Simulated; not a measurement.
### Simulated STM of Ru(0001)-(2x2)-Cl, hcp site

The cell holds 17 atoms: 16 Ru and 1 Cl. Cell: a = 5.400 Å, b = 5.400 Å, c = 25.407 Å, α = 90.0°, β = 90.0°, γ = 60.0°. Vacuum lies along c.

```
method                                                                : plane-wave DFT, r2SCAN, built-in PAW; Tersoff-Hamann images (and 1 further level or step)
program                                                               : unnamed code
settings of one run                                                   : cutoff 500 eV, 12×12×1 k-mesh, Fermi-Dirac occupations, smearing width 0.05 eV, surface Ru(0001)-(2x2)-Cl, hcp site, biases (-0.2, -0.7, -1.5, 0.2, 0.7, 1.5) V, heights (3, 4.5) Å, PAW set soft 2
cost                                                                  : 4 runs, 17 min in all on 4 threads of Arm Neoverse V1, shared host (the runs of this entry)
notes                                                                 : This run has no spin polarisation although its electron count is odd. The program’s warnings: xc potential rough in thin density. The in-plane cell was held at the value typed in, not relaxed. Spin-orbit coupling is left out, which matters for the bands of elements this heavy.
work function                                                         : 4.87 eV
filled states, sample bias -0.2 V, setpoint the mean density at 3 Å   : corrugation 0.81 Å, highest over Cl
filled states, sample bias -0.2 V, setpoint the mean density at 4.5 Å : corrugation 0.62 Å, highest over Cl
filled states, sample bias -0.7 V, setpoint the mean density at 3 Å   : corrugation 0.95 Å, highest over Cl
filled states, sample bias -0.7 V, setpoint the mean density at 4.5 Å : corrugation 0.73 Å, highest over Cl
filled states, sample bias -1.5 V, setpoint the mean density at 3 Å   : corrugation 1.1 Å, highest over Cl
filled states, sample bias -1.5 V, setpoint the mean density at 4.5 Å : corrugation 0.80 Å, highest over Cl
empty states, sample bias +0.2 V, setpoint the mean density at 3 Å    : corrugation 0.82 Å, highest over Cl
empty states, sample bias +0.2 V, setpoint the mean density at 4.5 Å  : corrugation 0.56 Å, highest over Cl
empty states, sample bias +0.7 V, setpoint the mean density at 3 Å    : corrugation 0.95 Å, highest over Cl
empty states, sample bias +0.7 V, setpoint the mean density at 4.5 Å  : corrugation 0.60 Å, highest over Cl
empty states, sample bias +1.5 V, setpoint the mean density at 3 Å    : corrugation 0.99 Å, highest over Cl
empty states, sample bias +1.5 V, setpoint the mean density at 4.5 Å  : corrugation 0.53 Å, highest over Cl
```

The bright spots lie over Cl in the filled states and over Cl in the empty states, with corrugations from 0.53 to 1.1 Å. Between 3 and 5 Å the density falls as exp(−2κz) with κ from 1.15 to 1.39 Å⁻¹, so the current drops by a factor of 10 to 16 per ångström.

[Logs are printed without paths, hosts, clocks, repeated set-up lines and the standing remarks that a program may print on its own settings, such as how far it seeks lower states.]

[Hosts, paths, dates, database ids (printed as entryN), source tags and the programs' standing remarks are cut or masked in the printed files.]
